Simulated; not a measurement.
```
! title: Simulated STM of Ag(100)-(2x1)-Fe surface alloy
! method: plane-wave DFT, PBE, built-in PAW; Tersoff-Hamann images (and 3 further levels or steps)
! program: unnamed code
! settings of one run: cutoff 420 eV, 10×20×1 k-mesh, Fermi-Dirac occupations, smearing width 0.05 eV, collinear spin, surface Ag(100)-(2x1)-Fe surface alloy, biases (-0.3, -1, -2, 0.3, 1, 2) V, heights (2.5, 4) Å, PAW set soft 2, starting moments 0 0 0 0 0 0 0 3 μB
! cost: 6 runs, 1.7 h in all on 4 threads of Arm Neoverse V1, shared host (the runs of this entry)
! notes: The run is spin-polarised, with a total moment of 3.11 μB a cell (absolute 3.44). The program’s warnings: stability check not made and xc potential rough in thin density. The in-plane cell was held at the value typed in, not relaxed. Spin-orbit coupling is left out, which matters for the bands of elements this heavy.
! work function: 4.20 eV
! filled states, sample bias -0.3 V, setpoint the mean density at 2.5 Å: corrugation 0.13 Å, highest over Ag
! filled states, sample bias -0.3 V, setpoint the mean density at 4 Å: corrugation 0.060 Å, highest over Ag
! filled states, sample bias -1 V, setpoint the mean density at 2.5 Å: corrugation 0.31 Å, highest over Ag
! filled states, sample bias -1 V, setpoint the mean density at 4 Å: corrugation 0.21 Å, highest over Ag
! filled states, sample bias -2 V, setpoint the mean density at 2.5 Å: corrugation 0.28 Å, highest over Ag
! filled states, sample bias -2 V, setpoint the mean density at 4 Å: corrugation 0.20 Å, highest over Ag
! empty states, sample bias +0.3 V, setpoint the mean density at 2.5 Å: corrugation 0.12 Å, highest 1.3 Å off the nearest upper atom (Fe)
! empty states, sample bias +0.3 V, setpoint the mean density at 4 Å: corrugation 0.036 Å, highest 1.2 Å off the nearest upper atom (Fe)
! empty states, sample bias +1 V, setpoint the mean density at 2.5 Å: corrugation 0.20 Å, highest over Fe
! empty states, sample bias +1 V, setpoint the mean density at 4 Å: corrugation 0.072 Å, highest over Fe
! empty states, sample bias +2 V, setpoint the mean density at 2.5 Å: corrugation 0.21 Å, highest over Ag
! empty states, sample bias +2 V, setpoint the mean density at 4 Å: corrugation 0.088 Å, highest over Ag
CELL_PARAMETERS angstrom
5.78413 0.00000 0.00000
0.00000 2.89207 0.00000
0.00000 0.00000 23.43500
ATOMIC_POSITIONS crystal
Ag 0.25000 0.50000 0.36271
Ag 0.75000 0.50000 0.36271
Ag 0.00000 0.00000 0.44997
Ag 0.50000 0.00000 0.44997
Ag 0.24952 0.50000 0.54062
Ag 0.75048 0.50000 0.54062
Ag 0.00000 0.00000 0.62923
Fe 0.50000 0.00000 0.61864
```

[Logs are printed without paths, hosts, clocks, repeated set-up lines and the standing remarks that a program may print on its own settings, such as how far it seeks lower states.]

[Hosts, paths, dates, database ids (printed as entryN), source tags and the programs' standing remarks are cut or masked in the printed files.]
